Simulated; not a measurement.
**I(V) of Cr(110) / 4.5 Å / 3 layers Fe(110) / 5.5 Å / Cr(110)**

Wanted: I(V), the biased transmission and the potential profile of Cr(110) / 4.5 Å / 3 layers Fe(110) / 5.5 Å / Cr(110).

Calculated with an electronic-structure code; plane-wave DFT, PBE, PAW files, collinear spin; density and current solved under bias between two reservoirs (Landauer), atoms on ideal sites; PAW set soft_1.

## Step 1: The starting structure

The cell holds 27 atoms: 24 Cr and 3 Fe. Cell: a = 2.498 Å, b = 2.498 Å, c = 72.868 Å, α = 90.0°, β = 90.0°, γ = 109.5°. It derives from Cr and Fe. Regions: left lead, 12 atoms (12 Cr); right lead, 12 atoms (12 Cr); film, 3 atoms (3 Fe). Vacuum lies along c.

## Step 2: With a voltage probe of 25 meV

The density is solved on a 8×8 mesh with one point along the slab's normal, since vacuum closes the cell; the transmission takes a finer 16×16 mesh, because tunnelling weighs small parts of the zone. The current is taken at 300 K, and the energy step of 0.036 eV resolves that Fermi function; the density is filled with the wider smearing of 0.1 eV, which the coarser mesh needs. The outer part of each lead acts as a reservoir. The middle film gets a voltage probe: a level width of 0.025 eV and a Fermi level of its own, at which no net current enters it.

 

The input, input.yaml:

```yaml
crystal:
  lattice:
    - [1.44195, -2.0392252463, 0.0]
    - [1.44195, 2.0392252463, 0.0]
    - [0.0, 0.0, 72.868028471]
  atoms:
    - { symbol: Cr, position: [0.0, 0.0, 0.0960640784] }
    - { symbol: Cr, position: [0.5, 0.5, 0.1240492632] }
    - { symbol: Cr, position: [0.0, 0.0, 0.1520344481] }
    - { symbol: Cr, position: [0.5, 0.5, 0.1800196329] }
    - { symbol: Cr, position: [0.0, 0.0, 0.2080048178] }
    - { symbol: Cr, position: [0.5, 0.5, 0.2359900026] }
    - { symbol: Cr, position: [0.0, 0.0, 0.2639751875] }
    - { symbol: Cr, position: [0.5, 0.5, 0.2919603723] }
    - { symbol: Cr, position: [0.0, 0.0, 0.3199455572] }
    - { symbol: Cr, position: [0.5, 0.5, 0.347930742] }
    - { symbol: Cr, position: [0.0, 0.0, 0.3759159269] }
    - { symbol: Cr, position: [0.5, 0.5, 0.4039011117] }
    - { symbol: Fe, position: [0.0, 0.0, 0.4656565907], spin: 3.0 }
    - { symbol: Fe, position: [0.5, 0.5, 0.4931382801], spin: 3.0 }
    - { symbol: Fe, position: [0.0, 0.0, 0.5206199695], spin: 3.0 }
    - { symbol: Cr, position: [0.5, 0.5, 0.5960988883] }
    - { symbol: Cr, position: [0.0, 0.0, 0.6240840731] }
    - { symbol: Cr, position: [0.5, 0.5, 0.652069258] }
    - { symbol: Cr, position: [0.0, 0.0, 0.6800544428] }
    - { symbol: Cr, position: [0.5, 0.5, 0.7080396277] }
    - { symbol: Cr, position: [0.0, 0.0, 0.7360248125] }
    - { symbol: Cr, position: [0.5, 0.5, 0.7640099974] }
    - { symbol: Cr, position: [0.0, 0.0, 0.7919951822] }
    - { symbol: Cr, position: [0.5, 0.5, 0.8199803671] }
    - { symbol: Cr, position: [0.0, 0.0, 0.8479655519] }
    - { symbol: Cr, position: [0.5, 0.5, 0.8759507368] }
    - { symbol: Cr, position: [0.0, 0.0, 0.9039359216] }
magnetization:
  spin_polarized: true
kpoints:
  mp_grid: { grid: [8, 8, 1] }
hamiltonian:
  xc: pbe
  pseudopotentials: { kind: paw, paw: { folder: soft_1 } }
scf:
  occupations: { method: fermi_dirac, width: 0.1 }
  max_iter: 80
output:
  current_voltage:
    leads: [[5, 7], [20, 22]]
    bias: [0.5]
    kmesh: [16, 16]
    de: 0.036
    electrode_ends: [11, 15]
    voltage_probe: { sites: [12, 14], broadening: 0.025 }
  write_potential: true
  write_density: true
  volumetric_format: npy
```

Command:

```bash
$ dft run input.yaml --threads 4 --pin off --max-ram 15360MiB --backend cpu --events-out ev --progress --plain --runs-dir out
```

Numbers of over 12 decimals in the logs are rounded to 6 here.

What it wrote:

```text
Engine: dft, aarch64-unknown-linux-gnu
Pseudopotentials: kind: paw
Pseudopotential: Cr, paw, valence charge 14, recommended cutoff 420 eV (normal), soft_1/Cr.paw
Pseudopotential: Fe, paw, valence charge 16, recommended cutoff 420 eV (normal), soft_1/Fe.paw
Functional definition: PBE
  parameter kappa = 0.804
  parameter beta = 0.066725
  exchange = pbe_x(kappa = kappa, mu = beta*pi^2/3)
  correlation = pbe_c(beta = beta)
Crystal: 27 atoms, lattice volume = 428.531 Å³
Basis set: ecut = 420 eV, 8301 PW (Γ)
Bands: 236, of which v1, the nominal top of the filled ones, is band 192 counted from 1 (191 counted from 0)
Symmetry: 4 space group operations
Space group: Cmm2 (ITA 35), of the structure as read, at distance tolerance 7.5e-5 Å
Magnetic group: BNS 35.165 (UNI 263), of the structure as read, at distance tolerance 7.5e-5 Å
k-points: 21 of 64
Non-local potential: Cr, projectors of the file, l = 0: 3, l = 1: 2, l = 2: 3, l = 3: 1
Non-local potential: Fe, projectors of the file, l = 0: 3, l = 1: 2, l = 2: 3, l = 3: 1
PAW form: soft (Blöchl's): semilocal exchange-correlation on the pseudo side does not see the compensation charge
PAW one-centre angular grid: Cr, 590 points (default); XC on 64 Gauss nodes
PAW one-centre angular grid: Fe, 590 points (default); XC on 64 Gauss nodes
Starting moments: Σ|m| = 9 μB on 3 of 27 sites
Initial wavefunctions: pseudopotential atomic-orbital guess
Functional: x = pbe(κ = 0.804, μ = 0.219515), c = pbe(β = 0.066725)
SCF iter   1: F=—  HF=-94546.723573 eV  |F-HF|=—  |Δ(HF+E_count)|=         —  Δρ=9.92e-2 (↑9.88e-2 ↓9.92e-2)  dr2=2.09e2  dr2_m=2.51e-1  M=8.078 μB ∫|m|=8.217 μB  β_m=0.30  ethr=3.10e-3  ⟨swp⟩=7.0  Hψ=39268  notcnv=0
Mixer restart at iter 1: flushing history
preconditioner: auto → LDOS  [metal: Δε(μ)=0.010 eV  Ē_g=4.231 eV  σ=0.100 eV  W_gap=0.02  n_scr=82 (ndim 8)  ℏωp=23.2 eV  f_vac=0.203  D(μ)=19.38/eV (n_scr^D=158)]
spin=Collinear: LDOS preconditioning applied to the charge; magnetization (m = ρ↑ − ρ↓) channel mixes plain (no charge-response kernel on spin).
SCF iter   2: F=—  HF=-94502.131646 eV  |F-HF|=—  |Δ(HF+E_count)|=    4.46e1  Δρ=2.67e-2 (↑2.67e-2 ↓2.67e-2)  dr2=1.55e1  dr2_m=8.93e-2  M=8.233 μB ∫|m|=8.373 μB  β_m=0.35  ethr=3.10e-3  ⟨swp⟩=3.4  Hψ=26166  notcnv=0  defer=2
SCF iter   3: F=—  HF=-94500.104913 eV  |F-HF|=—  |Δ(HF+E_count)|=    2.03e0  Δρ=1.17e-2 (↑1.12e-2 ↓1.17e-2)  dr2=1.21e0  dr2_m=2.99e-2  M=8.108 μB ∫|m|=8.305 μB  β_m=0.53  ethr=3.10e-3  ⟨swp⟩=2.6  Hψ=16634  notcnv=0
SCF iter   4: F=—  HF=-94500.521030 eV  |F-HF|=—  |Δ(HF+E_count)|=   4.16e-1  Δρ=6.37e-3 (↑6.37e-3 ↓3.37e-3)  dr2=6.41e-1  dr2_m=2.80e-2  M=8.190 μB ∫|m|=8.430 μB  β_m=0.48  ethr=3.14e-4  ⟨swp⟩=4.8  Hψ=27010  notcnv=0  defer=1
SCF iter   5: F=—  HF=-94500.550141 eV  |F-HF|=—  |Δ(HF+E_count)|=   2.91e-2  Δρ=2.20e-3 (↑1.87e-3 ↓2.20e-3)  dr2=1.36e-1  dr2_m=2.88e-3  M=8.061 μB ∫|m|=8.335 μB  β_m=0.66  ethr=1.67e-4  ⟨swp⟩=3.4  Hψ=22273  notcnv=0  defer=1
SCF iter   6: F=—  HF=-94500.582924 eV  |F-HF|=—  |Δ(HF+E_count)|=   3.28e-2  Δρ=1.54e-3 (↑1.54e-3 ↓1.18e-3)  dr2=1.99e-2  dr2_m=1.53e-3  M=8.077 μB ∫|m|=8.377 μB  β_m=0.63  ethr=3.53e-5  ⟨swp⟩=3.6  Hψ=16813  notcnv=0  defer=2
SCF iter   7: F=—  HF=-94500.587104 eV  |F-HF|=—  |Δ(HF+E_count)|=   4.18e-3  Δρ=4.02e-4 (↑3.23e-4 ↓4.02e-4)  dr2=1.63e-3  dr2_m=1.86e-4  M=8.060 μB ∫|m|=8.367 μB  β_m=0.70  ethr=5.17e-6  ⟨swp⟩=3.8  Hψ=22059  notcnv=0  defer=1
SCF iter   8: F=—  HF=-94500.587873 eV  |F-HF|=—  |Δ(HF+E_count)|=   7.69e-4  Δρ=3.14e-4 (↑3.14e-4 ↓1.98e-4)  dr2=1.45e-3  dr2_m=5.82e-5  M=8.062 μB ∫|m|=8.374 μB  β_m=0.58  ethr=4.24e-7  ⟨swp⟩=2.9  Hψ=20675  notcnv=0
SCF iter   9: F=—  HF=-94500.587762 eV  |F-HF|=—  |Δ(HF+E_count)|=   1.11e-4  Δρ=1.04e-4 (↑1.04e-4 ↓7.00e-5)  dr2=2.12e-4  dr2_m=6.10e-6  M=8.059 μB ∫|m|=8.374 μB  β_m=0.62  ethr=3.77e-7  ⟨swp⟩=2.2  Hψ=13859  notcnv=0
[...]
SCF iter  34: F=-94500.587751 eV  HF=-94500.587751 eV  |F-HF|=6.16e-7  |Δ(HF+E_count)|=   3.71e-9  Δρ=8.85e-7 (↑8.85e-7 ↓8.29e-7)  dr2=6.31e-7  dr2_m=7.14e-11  M=8.060 μB ∫|m|=8.377 μB  β_m=1.00  ethr=2.85e-12  ⟨swp⟩=3.8  Hψ=19908  notcnv=0  κ⁻¹=4.5e-6(r=8)
SCF iter  35: F=-94500.587750 eV  HF=-94500.587751 eV  |F-HF|=8.16e-7  |Δ(HF+E_count)|=   4.15e-9  Δρ=1.07e-6 (↑1.07e-6 ↓9.06e-7)  dr2=8.39e-7  dr2_m=9.78e-11  M=8.060 μB ∫|m|=8.377 μB  ethr=2.85e-12  ⟨swp⟩=4.1  Hψ=25838  notcnv=0
Mixer restart at iter 35: flushing history
iter 36 has the input of iteration 17 again, and its energy change is against the last iteration that had it
SCF iter  36: F=-94500.587751 eV  HF=-94500.587751 eV  |F-HF|=9.97e-9  |Δ(HF+E_count)|=  5.82e-11  Δρ=6.06e-7 (↑6.06e-7 ↓4.55e-7)  dr2=1.08e-8  dr2_m=2.26e-10  M=8.060 μB ∫|m|=8.377 μB  ethr=2.85e-12  ⟨swp⟩=3.5  Hψ=34346  notcnv=0
WARN: iteration 36: there is no memory in which an SCF minimises its free energy, or in which one mixes in the place of another whose close was not accepted (`scf.algorithm`, `scf.convergence.dm_fallback`, `scf.lower_state_search`): it takes a memory limit of about 16.62 GiB, over the 14.40 GiB that it is held to. This SCF ends though an eigenvalue still changes (`output.eigenvalues`); the run can end on another stat [...]
SCF 1 converged in 36 iterations: F = -94500.587751 eV  dr2 = 1.08e-8
  greatest PAW one-centre occupation: 1.001 electrons in one spin orbital (limit 2), on the Fe atom at site 12 (counted from 0), in its partial waves of l = 1
bias +0 V, iteration  1: dr2 3.35e-2 eV, mean Fermi level 12.8536 eV
bias +0 V, iteration  2: dr2 1.48e-2 eV, mean Fermi level 12.8558 eV
bias +0 V, iteration  3: dr2 1.15e-3 eV, mean Fermi level 12.8566 eV
bias +0 V, iteration  4: dr2 1.04e-4 eV, mean Fermi level 12.8568 eV
bias +0 V, iteration  5: dr2 1.47e-5 eV, mean Fermi level 12.8569 eV
bias +0 V, iteration  6: dr2 1.09e-5 eV, mean Fermi level 12.8570 eV
bias +0 V, iteration  7: dr2 3.71e-6 eV, mean Fermi level 12.8570 eV
bias +0 V, iteration  8: dr2 5.88e-7 eV, mean Fermi level 12.8571 eV
bias +0 V, iteration  9: dr2 3.63e-8 eV, mean Fermi level 12.8570 eV
transmission: 658 of 6570 steps passed
transmission: 1317 of 6570 steps passed
[...]
transmission: 6570 of 6570 steps passed
bias +0.5 V, iteration  1: dr2 9.05e2 eV, mean Fermi level 12.8239 eV
bias +0.5 V, iteration  2: dr2 1.36e2 eV, mean Fermi level 12.8511 eV
bias +0.5 V, iteration  3: dr2 4.58e0 eV, mean Fermi level 12.8231 eV
bias +0.5 V, iteration  4: dr2 2.06e-1 eV, mean Fermi level 12.8475 eV
bias +0.5 V, iteration  5: dr2 3.55e-2 eV, mean Fermi level 12.8459 eV
[...]
bias +0.5 V, iteration 14: dr2 4.96e-6 eV, mean Fermi level 12.8465 eV
bias +0.5 V, iteration 15: dr2 1.23e-6 eV, mean Fermi level 12.8466 eV
bias +0.5 V, iteration 16: dr2 4.29e-7 eV, mean Fermi level 12.8466 eV
bias +0.5 V, iteration 17: dr2 2.48e-7 eV, mean Fermi level 12.8466 eV
bias +0.5 V, iteration 18: dr2 6.26e-8 eV, mean Fermi level 12.8466 eV
transmission: 658 of 6570 steps passed
transmission: 1317 of 6570 steps passed
[...]
transmission: 6570 of 6570 steps passed
bias +0.5 V, iteration  1: dr2 1.74e1 eV, mean Fermi level 12.8618 eV
bias +0.5 V, iteration  2: dr2 2.12e0 eV, mean Fermi level 12.8666 eV
bias +0.5 V, iteration  3: dr2 1.10e-1 eV, mean Fermi level 12.8619 eV
bias +0.5 V, iteration  4: dr2 5.23e-2 eV, mean Fermi level 12.8656 eV
bias +0.5 V, iteration  5: dr2 3.02e-3 eV, mean Fermi level 12.8621 eV
bias +0.5 V, iteration  6: dr2 4.12e-3 eV, mean Fermi level 12.8617 eV
bias +0.5 V, iteration  7: dr2 2.28e-4 eV, mean Fermi level 12.8626 eV
bias +0.5 V, iteration  8: dr2 3.60e-5 eV, mean Fermi level 12.8623 eV
bias +0.5 V, iteration  9: dr2 2.37e-5 eV, mean Fermi level 12.8623 eV
bias +0.5 V, iteration 10: dr2 1.65e-5 eV, mean Fermi level 12.8623 eV
bias +0.5 V, iteration 11: dr2 2.32e-6 eV, mean Fermi level 12.8623 eV
bias +0.5 V, iteration 12: dr2 2.88e-6 eV, mean Fermi level 12.8623 eV
bias +0.5 V, iteration 13: dr2 3.14e-6 eV, mean Fermi level 12.8624 eV
[...]
transmission: 658 of 6570 steps passed
transmission: 1317 of 6570 steps passed
[...]
transmission: 6570 of 6570 steps passed
[...]
bias +0.5 V, iteration 12: dr2 1.26e-7 eV, mean Fermi level 12.8554 eV
bias +0.5 V, iteration 13: dr2 1.57e-7 eV, mean Fermi level 12.8554 eV
bias +0.5 V, iteration 14: dr2 4.21e-7 eV, mean Fermi level 12.8554 eV
bias +0.5 V, iteration 15: dr2 1.04e-7 eV, mean Fermi level 12.8554 eV
bias +0.5 V, iteration 16: dr2 3.93e-8 eV, mean Fermi level 12.8554 eV
transmission: 658 of 6570 steps passed
transmission: 1317 of 6570 steps passed
[...]
transmission: 6570 of 6570 steps passed
bias +0.5 V, iteration  1: dr2 5.33e-3 eV, mean Fermi level 12.8556 eV
bias +0.5 V, iteration  2: dr2 1.89e-3 eV, mean Fermi level 12.8557 eV
bias +0.5 V, iteration  3: dr2 1.36e-4 eV, mean Fermi level 12.8556 eV
bias +0.5 V, iteration  4: dr2 1.09e-5 eV, mean Fermi level 12.8558 eV
bias +0.5 V, iteration  5: dr2 6.67e-6 eV, mean Fermi level 12.8557 eV
bias +0.5 V, iteration  6: dr2 3.57e-7 eV, mean Fermi level 12.8557 eV
bias +0.5 V, iteration  7: dr2 3.98e-8 eV, mean Fermi level 12.8557 eV
transmission: 658 of 6570 steps passed
transmission: 1317 of 6570 steps passed
[...]
transmission: 6570 of 6570 steps passed
Initial density: read from a saved state, or passed on in memory by an earlier SCF of this step, an earlier step, the calling program or the single point that the run made first
Starting moments: Σ|m| = 9 μB on 3 of 27 sites; this step starts from the density that it was given
iter 1 solved again at ethr=7.90e-12 eV; its pass at ethr=2.60e-7 eV (dr2=3.03e-8 eV) is discarded
SCF iter   1: F=—  HF=-94500.587751 eV  |F-HF|=—  |Δ(HF+E_count)|=         —  Δρ=6.06e-7 (↑6.06e-7 ↓4.55e-7)  dr2=1.08e-8  dr2_m=2.25e-10  M=8.060 μB ∫|m|=8.377 μB  ethr=7.90e-12  ⟨swp⟩=1.3  Hψ=118315  notcnv=0
preconditioner: auto → LDOS  [metal: Δε(μ)=0.009 eV  Ē_g=3.305 eV  σ=0.100 eV  W_gap=0.02  n_scr=82 (ndim 8)  ℏωp=23.2 eV  f_vac=0.207  D(μ)=23.49/eV (n_scr^D=258)]
spin=Collinear: LDOS preconditioning applied to the charge; magnetization (m = ρ↑ − ρ↓) channel mixes plain (no charge-response kernel on spin).
SCF iter   2: F=—  HF=-94534.879213 eV  |F-HF|=—  |Δ(HF+E_count)|=    3.43e1  Δρ=1.86e-1 (↑1.27e-1 ↓1.86e-1)  dr2=4.61e4  dr2_m=2.13e1  M=1.511 μB ∫|m|=3.381 μB  ethr=2.60e-7  ⟨swp⟩=3.3  Hψ=104165  notcnv=0
WARN: iteration 2: there is no memory for the model Hessian by which an SCF minimises its free energy: with it that takes a memory limit of about 15.28 GiB, over the 14.40 GiB that it is held to. The SCF goes on without it; the run can end on another state than with more memory. The budget is ten elevenths of this run's memory maximum, which was set by `override`, `--max-ram`. Only more of that lifts it, as far as th [...]
SCF iter   3: F=—  HF=-94501.501154 eV  |F-HF|=—  |Δ(HF+E_count)|=    3.34e1  Δρ=2.54e-2 (↑2.54e-2 ↓2.46e-2)  dr2=8.93e2  dr2_m=3.55e-1  M=7.534 μB ∫|m|=10.640 μB  ethr=2.60e-7  ⟨swp⟩=1.4  Hψ=80731  notcnv=0
SCF iter   4: F=—  HF=-94511.277450 eV  |F-HF|=—  |Δ(HF+E_count)|=    9.78e0  Δρ=9.30e-2 (↑9.30e-2 ↓9.15e-2)  dr2=2.50e4  dr2_m=2.78e-1  M=7.468 μB ∫|m|=10.483 μB  ethr=7.36e-7  ⟨swp⟩=1.3  Hψ=81068  notcnv=0
WARN: The output density's exchange-correlation potential varies sharply where the density is thin. Do not read a vacuum level from v_tot or v_xc, or from such a field of the output density. On a cell that repeats whose density bears no net charge and no dipole along the vacuum's axis use v_es (v_loc + v_h of the components); under efield.dipole_correction with no amplitude use v_es + v_field, which holds any externa [...]
SCF converged after 36 iterations
Magnetization: 8.0604 μB (196.0302 up, 187.9698 down)
Absolute magnetization: 8.3782 μB (∫|ρ↑−ρ↓|, with the PAW one-centre terms)
Spin contamination: 1.1283 ħ² per cell (⟨S²⟩ above its minimum at these occupations)
Per-site moments (μB) at R_I (Å): [(-2.6842497984099325e-5, 1.030231), (2.296323278454624e-5, 1.030231), (1.8508964574866123e-5, 1.030231), (-3.237048990355046e-5, 1.030231), (3.863829271601474e-5, 1.030231), (-1.494271087937009e-5, 1.030231), (-4.071681119576869e-5, 1.030231), (-0.000161627, 1.030231), (-0.000436152, 1.030231), (0.00180293, 1.030231), (-0.00643321, 1.030231), (0.00657848, 1.030231), (2.732604, 1.017 [...]
Free energy (F): -94500.587751 eV
Harris-Foulkes:  -94500.587751 eV  (|F-HF|=9.97e-9)
Internal energy: -94499.789521 eV  (E = F + TS)
E sigma→0 (E₀):  -94500.188636 eV
Entropy (-TS):   -0.798230 eV (-29.564 meV/atom)
Fermi energy:    12.851997 eV
--- Per-component energies (eV) ---
  E_band       = -6543.972028
  E_kinetic    = 8228.799409
  E_local      = -577983.950288  (includes V_loc(G=0)·N_el)
  E_nonlocal   = 1883.257684
  E_hartree    = 286367.231479
  E_xc         = -3106.346715
  E_vxc        = -3956.945709  (∫ρ·V_xc dr)
  E_paw        = -33390.772908  (= ΣΔE_a)
  E_vpaw       = -7449.613066  (= ΣTr[D̂ρ^β])
  E_aug_tail   = 0.017967  (compensation charges beyond the density's cutoff)
  E_ewald      = 223501.973851
  E_smearing   = -0.798230  (= −TS)
  E_closure    = 0.000000  (closes the sum)
  Σ components = -94500.587751   (vs F -94500.587751, Δ=0.00e0)
--- Band table (eV; the first three rows and the last of 42) ---
  k-point 0 ↑: bands = [... 188 lower, 12.0341, 12.0754, 12.0758, 12.1128, 12.1974, 12.1980, 12.2275, 12.4138, ... 40 higher]
  k-point 1 ↑: bands = [... 188 lower, 11.9571, 11.9681, 12.1430, 12.2333, 12.2542, 12.3042, 12.3068, 12.3311, ... 40 higher]
  k-point 2 ↑: bands = [... 188 lower, 11.6864, 11.7020, 11.7046, 11.8203, 11.8443, 11.8489, 11.8490, 11.8651, ... 40 higher]
  k-point 20 ↓: bands = [... 188 lower, 13.7582, 13.7590, 13.8179, 13.8213, 13.8329, 13.8338, 13.9114, 13.9121, ... 40 higher]
--- Current–voltage curve ---
  leads      : [5, 7] from 7.00 to 29.43 and [20, 22] from 43.44 to 65.87 Å, reservoirs outside 21.27 and 51.59
  electrodes : end at 29.43 and 43.44 Å
  density    : 485 bands, filled at a thermal energy of 1.000e-1 eV; current at 300 K
  bias (V)   current (A)   every other point   every other energy   edges, levels   drop (V)   electrons moved   misfit (meV)   iterations
        +0      0.0000e0            0.0000e0             0.0000e0        0.0000e0     +0.000            0.00e0           54.3   9
      +0.5     1.4699e-6           1.3703e-6            1.4653e-6       6.8909e-8     +0.477           2.75e-3           59.7   57
  At 0 V the conductance is 3.7110e-6 S, 6.3103e13 S/m².
```

Elapsed: 2.8 h, on 4 threads of Arm Neoverse V1, shared host; peak memory 11 GiB.

In the SCF lines HF is the Harris–Foulkes energy and dr2 the Hartree energy of the density residual, in eV; the loop may stop once dr2 is under the threshold and the program's other checks hold. Hψ counts applications of the Hamiltonian.

This step gave:

| Property | Result |
| --- | --- |
| free energy | -94500.5878 eV |
| energy at zero smearing | -94500.1886 eV |
| Fermi energy | 12.85 eV |
| magnetization | 8.060 μB |
| absolute magnetization | 8.378 μB |
| conductance at 0 V | 6.31e13 S/m² |
| conductance at 0 V per cell | 0.04790 G₀ |
| current at 0.5 V | 1.47e-6 A |
| voltage drop at 0.5 V | 0.4772 V |
| cell area | 5.881 Å² |
| I/V at the lowest positive bias, per cell | 0.03794 G₀ |

Cell area 5.881 Å². The current through one cell by bias:

```csv
bias (V),I (μA),current ampere up (μA),current_ampere down (μA)
0.000,0,0,0
0.500,1.47,0.559,0.911
```

Curves for up to five of the biases; the window between the two Fermi levels is ±V/2. The transmission per spin, zone mean, spin up by energy, zero at the mean Fermi level; read off at these points:

```csv
energy (eV),0 V,0.5 V
-0.540,-,0.0328
-0.504,-,0.0324
-0.432,-,0.0255
-0.396,-,0.0221
-0.324,-,0.0198
-0.288,0.0245,0.0233
-0.216,0.0266,0.0250
-0.180,0.0235,0.0268
-0.144,0.0224,0.0190
-0.072,0.0249,0.0186
-0.036,0.0332,0.0181
0.000,0.0363,0.0165
0.036,0.0472,0.0170
0.072,0.0379,0.0182
0.144,0.0370,0.0268
0.180,0.0381,0.0348
0.216,0.0373,0.0290
0.288,0.0439,0.0300
0.324,-,0.0284
0.396,-,0.0292
0.432,-,0.0298
0.504,-,0.0274
0.540,-,0.0311
```

Curves for up to five of the biases; the window between the two Fermi levels is ±V/2. The transmission per spin, zone mean, spin down by energy, zero at the mean Fermi level; read off at these points:

```csv
energy (eV),0 V,0.5 V
-0.540,-,0.0156
-0.504,-,0.0123
-0.468,-,0.0130
-0.432,-,0.0158
-0.396,-,0.0175
-0.360,-,0.0164
-0.324,-,0.00877
-0.288,0.0221,0.0132
-0.252,0.0260,0.0177
-0.216,0.0267,0.0224
-0.180,0.0250,0.0241
-0.144,0.0246,0.0213
-0.108,0.0255,0.0201
-0.072,0.0223,0.0172
-0.036,0.0267,0.0134
0.000,0.0288,0.0160
0.036,0.0310,0.0168
0.072,0.0335,0.0192
0.108,0.0333,0.0214
0.144,0.0278,0.0182
0.180,0.0243,0.0172
0.216,0.0229,0.0142
0.252,0.0226,0.0162
0.288,0.0221,0.0215
0.324,-,0.0176
0.360,-,0.0174
0.396,-,0.0227
0.432,-,0.0263
0.468,-,0.0363
0.504,-,0.0275
0.540,-,0.0317
```

Table of open channels of the leads at 0 V, zone mean by energy, zero at the Fermi level:

```csv
energy (eV),channels left up,channels_left down,channels right up,channels_right down
-0.288,0.875,0.875,0.875,0.875
-0.252,0.797,0.797,0.797,0.797
-0.216,0.797,0.797,0.797,0.797
-0.180,0.781,0.781,0.781,0.781
-0.144,0.797,0.797,0.797,0.797
-0.108,0.719,0.719,0.719,0.719
-0.072,0.672,0.672,0.672,0.672
-0.036,0.812,0.812,0.812,0.812
0.000,0.844,0.844,0.844,0.844
0.036,0.891,0.891,0.891,0.891
0.072,0.883,0.883,0.883,0.883
0.108,0.891,0.891,0.891,0.891
0.144,0.883,0.883,0.883,0.883
0.180,0.977,0.977,0.977,0.977
0.216,0.961,0.961,0.961,0.961
0.252,0.977,0.977,0.977,0.977
0.288,1.09,1.09,1.09,1.09
```

Table of Hartree potential energy less that at 0 V, planar mean, 0.5 V by z:

```csv
z (Å),"Hartree potential energy less that at 0 V, planar mean, 0.5 V (eV)"
0.0,-0.00292
2.5,0.121
5.0,0.234
7.5,0.249
10.0,0.248
12.5,0.247
15.0,0.245
17.5,0.241
20.0,0.236
22.5,0.234
25.0,0.233
27.5,0.230
30.0,0.223
32.5,0.0915
35.0,0.0339
37.5,0.0304
40.0,-0.0622
42.5,-0.228
45.0,-0.237
47.5,-0.242
50.0,-0.241
52.5,-0.240
55.0,-0.243
57.5,-0.247
60.0,-0.250
62.5,-0.251
65.0,-0.251
67.5,-0.248
70.0,-0.144
72.5,-0.0211
```

The biased cycles converged, and the potential of a lead differs from one period to the next by at most 60 meV, more than the few hundredths of an eV wanted.

By hand: at 0.5 V the transmission averages 0.0204 per spin between −V/2 and V/2, so I ≈ G0 T V = 7.748×10⁻⁵ S × 0.0204 × 0.5 V = 7.9e-7 A, against 1.5e-6 A from the program's sum. The listed transmission is the coherent part alone; the rest of the current passes by way of the voltage probe.

(Part 1 of 2 ends here.)

[Logs are printed without paths, hosts, clocks, repeated set-up lines and the standing remarks that a program may print on its own settings, such as how far it seeks lower states.]

[Hosts, paths, dates, database ids (printed as entryN), source tags and the programs' standing remarks are cut or masked in the printed files.]
